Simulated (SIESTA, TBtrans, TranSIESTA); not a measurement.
# Transport through 11 atomic layers of ZnSe(001), Se-terminated, between Al(100) leads (relaxed at zero bias, lead layers held), part 4 of 4

Aim: how much does the transmission of 11 atomic layers of ZnSe(001), Se-terminated, between Al(100) leads (relaxed at zero bias, lead layers held) hang on the level of theory, and what does each level cost? The current runs along the third cell vector; the first and last atoms are layers of the leads.

SIESTA 5.4.2, TranSIESTA 5.4.2 and TBtrans 5.4.2; PBE, numerical atomic orbitals (DZP), PseudoDojo norm-conserving files converted to PSML; other levels are named step by step (the session's first sound run).

So far, conductance (G₀): step 5 (transmission at zero bias) 0.00345; step 7 (case periodic cell) 0.00310; step 9 (case basis SZP, periodic cell) 3.8e-4; step 11 (LDA PseudoDojo norm-conserving, case functional LDA, periodic …) 0.00547.

## 13. T(E) at 0 V

This step: PBE, numerical atomic orbitals (DZP), PseudoDojo norm-conserving files converted to PSML; Hamiltonian of the periodic cell between leads' self-energies (TBtrans 5.4.2).

Input file TBT.fdf:

```
TS.Voltage 0 eV
TBT.HS DEV.TSHS
%block TBT.k
  24 0 0 0.0
  0 24 0 0.0
  0 0 1 0.0
%endblock TBT.k
%block TBT.Contour.line
  from -0.62 eV to 0.62 eV
  delta 0.04 eV
  method mid-rule
%endblock TBT.Contour.line
TBT.T.Bulk true
TBT.DOS.Gf true
TBT.T.Eig 0
TBT.Elecs.Eta 0.0001 eV
%include DEV.fdf
```

Started as:

```
$ OMP_NUM_THREADS=1 mpirun -n 4 tbtrans TBT.fdf > dense.tbt0.out
```

Output:

```text
[set-up: chosen lines alone; mixer, timer, moment and ruler lines and repeats of a warning are left out throughout]
                           *  WELCOME TO TBtrans  *
reinit: Reading from file TBT.fdf
reinit: System Label: DEV
tbt: Number of transport k-points = 290
tbt: Electronic temperature (reference)             =  300.0000 K
tbt: No applied bias
tbt:           >> Electrodes <<
tbt: >> Left
tbt:   Chemical shift                               =    0.000000 eV
tbt:   Electronic temperature                       =  300.000000 K
[...]
tbt:   Electronic temperature                       =  300.000000 K
tbt:   Electrode self-energy imaginary Eta          =  0.1000E-03 eV
ts:              >> TBtrans contour <<
 Left principal cell is perfect!
 Right principal cell is perfect!
Region (21): [A]-device
  [ 9 -- 29 ]
  [ 1 -- 8 ]
  [ 9 -- 14 ]
  [ 30 -- 37 ]
  [ 23 -- 29 ]
Region (4): [TRI] device region
tbt: [memory] sum of electrode and sparse: 22.729 MB
tbt: Estimated file size of DEV.TBT.nc: 18.671 MB
[...]
Currents (ensure entire Fermi function window):
Left -> Right, V [V] / I [A]:  0.00000     V /  0.00000     A
Left -> Right, V [V] / P [W]:  0.00000     V /  0.00000     W
```

Run time: 5.5 min. Hardware: 4 MPI ranks of Arm Neoverse V1, shared host; peak memory 0.26 GiB.

One spin. Transmission against energy, zero at the Fermi level:

energy (eV), transmission and a bar from the least value:
```
   -0.600     0.0030 
   -0.560     0.0030 
   -0.520     0.0035 #
   -0.480     0.0057 ####
   -0.440     0.0063 #####
   -0.400     0.0044 ##
   -0.360     0.0039 #
   -0.320     0.0062 #####
   -0.280     0.0097 ###########
   -0.240     0.0071 #######
   -0.200     0.0054 ####
   -0.160     0.0043 ##
   -0.120     0.0035 #
   -0.080     0.0086 #########
   -0.040     0.0099 ###########
    0.000     0.0054 ####
    0.040     0.0037 #
    0.080     0.0034 #
    0.120     0.0032 
    0.160     0.0058 #####
    0.200     0.0065 ######
    0.240     0.0053 ####
    0.280     0.0059 #####
    0.320     0.0091 ##########
    0.360     0.0083 ########
    0.400     0.0084 #########
    0.440     0.0098 ###########
    0.480     0.0108 ############
    0.520     0.0147 ###################
    0.560     0.0218 ##############################
    0.600     0.0163 #####################
```

The conductance is 0.00597 G0, 1.7 times that of the case PBE, DZP. Per area that is a resistance of 0.353 Ω µm².

## 14. The ladder of levels

This step: transmission of one junction over levels of basis, functional and code, with cost (SIESTA post-processed).

The levels are set side by side. They share one geometry, unless a row names other leads, so they differ by the settings that each row names.

Times from shared hosts. Ladder, by row:

| level | program | T at E_F, sum over listed spins | conductance (G0) | r.m.s. of T(E) from the first row | core-minutes, all zero-bias steps |
| --- | --- | --- | --- | --- | --- |
| PBE, DZP | TBtrans | 0.003288 | 0.003455 | 0 | 153.2 |
| periodic cell | TBtrans | 0.003028 | 0.003105 | 0.003155 | 46.11 |
| basis SZP, periodic cell | TBtrans | 3.87e-4 | 3.76e-4 | 0.006974 | 28.48 |
| functional LDA, periodic cell | TBtrans | 0.005412 | 0.005465 | 0.005861 | 50.61 |
| periodic cell, transverse k mesh 24×24 | TBtrans | 0.005429 | 0.005969 | 0.003579 | 62.27 |

1e-10 stands for smaller values and for energies where a level's lead has no channel. Table of transmission by energy, zero at the Fermi level:

| energy (eV) | PBE, DZP | periodic cell | basis SZP, periodic cell | functional LDA, periodic cell | periodic cell, transverse k mesh … |
| --- | --- | --- | --- | --- | --- |
| -0.600 | 0.00213 | 0.00202 | 5.0e-4 | 0.00524 | 0.00302 |
| -0.560 | 0.00183 | 0.00201 | 6.2e-4 | 0.00381 | 0.00297 |
| -0.520 | 0.00252 | 0.00544 | 8.3e-4 | 0.00303 | 0.00354 |
| -0.440 | 0.00920 | 0.0126 | 9.2e-4 | 0.0196 | 0.00632 |
| -0.400 | 0.00960 | 0.00940 | 8.4e-4 | 0.0140 | 0.00439 |
| -0.360 | 0.00834 | 0.00672 | 0.00102 | 0.00966 | 0.00390 |
| -0.320 | 0.00713 | 0.00519 | 5.8e-4 | 0.00723 | 0.00620 |
| -0.280 | 0.00593 | 0.00457 | 4.7e-4 | 0.00618 | 0.00968 |
| -0.200 | 0.00461 | 0.00335 | 4.6e-4 | 0.00465 | 0.00535 |
| -0.160 | 0.00401 | 0.00315 | 5.2e-4 | 0.00434 | 0.00434 |
| -0.120 | 0.00336 | 0.00282 | 3.4e-4 | 0.00404 | 0.00347 |
| -0.080 | 0.00293 | 0.00267 | 5.2e-4 | 0.00460 | 0.00857 |
| -0.040 | 0.00413 | 0.00319 | 4.7e-4 | 0.00503 | 0.00993 |
| 0.000 | 0.00329 | 0.00303 | 3.9e-4 | 0.00541 | 0.00543 |
| 0.040 | 0.00339 | 0.00311 | 2.8e-4 | 0.00579 | 0.00375 |
| 0.080 | 0.00308 | 0.00318 | 2.5e-4 | 0.00651 | 0.00339 |
| 0.120 | 0.00301 | 0.00302 | 2.4e-4 | 0.00738 | 0.00319 |
| 0.160 | 0.00242 | 0.0133 | 2.9e-4 | 0.00814 | 0.00585 |
| 0.200 | 0.0117 | 0.0135 | 3.4e-4 | 0.0330 | 0.00649 |
| 0.240 | 0.0135 | 0.00600 | 3.9e-4 | 0.00951 | 0.00529 |
| 0.280 | 0.00742 | 0.00521 | 4.0e-4 | 0.00745 | 0.00591 |
| 0.320 | 0.00623 | 0.00582 | 5.9e-4 | 0.00714 | 0.00908 |
| 0.360 | 0.00590 | 0.00774 | 4.9e-4 | 0.00914 | 0.00828 |
| 0.400 | 0.00749 | 0.0111 | 6.1e-4 | 0.0139 | 0.00843 |
| 0.440 | 0.0109 | 0.0138 | 5.8e-4 | 0.0160 | 0.00976 |
| 0.480 | 0.0125 | 0.0113 | 4.5e-4 | 0.0159 | 0.0108 |
| 0.520 | 0.0121 | 0.0119 | 5.7e-4 | 0.0178 | 0.0147 |
| 0.560 | 0.0118 | 0.0133 | 0.00106 | 0.0200 | 0.0218 |
| 0.600 | 0.0123 | 0.0154 | 0.00122 | 0.0238 | 0.0163 |

## 15. Outcome

```json
{
 "conductance, PBE, DZP": "0.00345 G₀",
 "conductance, periodic cell": "0.00310 G₀",
 "conductance, basis SZP, periodic cell": "3.8e-4 G₀",
 "conductance, functional LDA, periodic cell": "0.00547 G₀",
 "conductance, periodic cell, transverse k mesh 24×24": "0.00597 G₀",
 "largest force component left on a free atom in the relaxation shown, at its settings": "0.0769 eV/Å"
}
```

What this shows: The conductance is 0.00345 G0 by PBE, DZP and spans 3.8e-4 (basis SZP, periodic cell) to 0.00597 G0 (periodic cell, transverse k mesh 24×24) over the 5 levels of the ladder counted here; side tests aren't counted. So the choice decides the result. In the case PBE, DZP the junction passes 0.11 % of what the lead's channels allow, which is tunnelling. Among rungs that give a conductance the cost spans 28 to 153 core-minutes on shared hosts, where costs within about 30 % count as alike and the number of cycles enters too; no other level comes within 10 % of the conductance by PBE, DZP. In the case periodic cell, transverse k mesh 24×24 T(E) doesn't run one way near the Fermi level; it lies from 0.0034 to 0.0099 within 0.08 eV. T(E) is not on one transverse mesh throughout (12×12 and 24×24), so differences between cases hold the meshes' errors too. TranSIESTA warns that the electrodes have fewer than the 20 k-points along the current that it recommends. The first level has open boundaries; rungs on a periodic cell are best compared with each other, since against an open run the change of boundary enters too. The barrier is strained to the lead's lattice, with one termination and registry; semilocal functionals give it too small a gap. Of the session's 17 records, 4 are not shown: repeated electrode runs and relaxations, cycles of the same form as earlier ones, some side tests of settings, or summaries that rest on unsound runs.

[Logs are printed without paths, hosts, clocks, repeated set-up lines and the standing remarks that a program may print on its own settings, such as how far it seeks lower states.]

[Hosts, paths, dates, database ids (printed as entryN), source tags and the programs' standing remarks are cut or masked in the printed files.]

[The hand estimate by Mott's formula is printed only where it lies within 25 % of the full integral.]
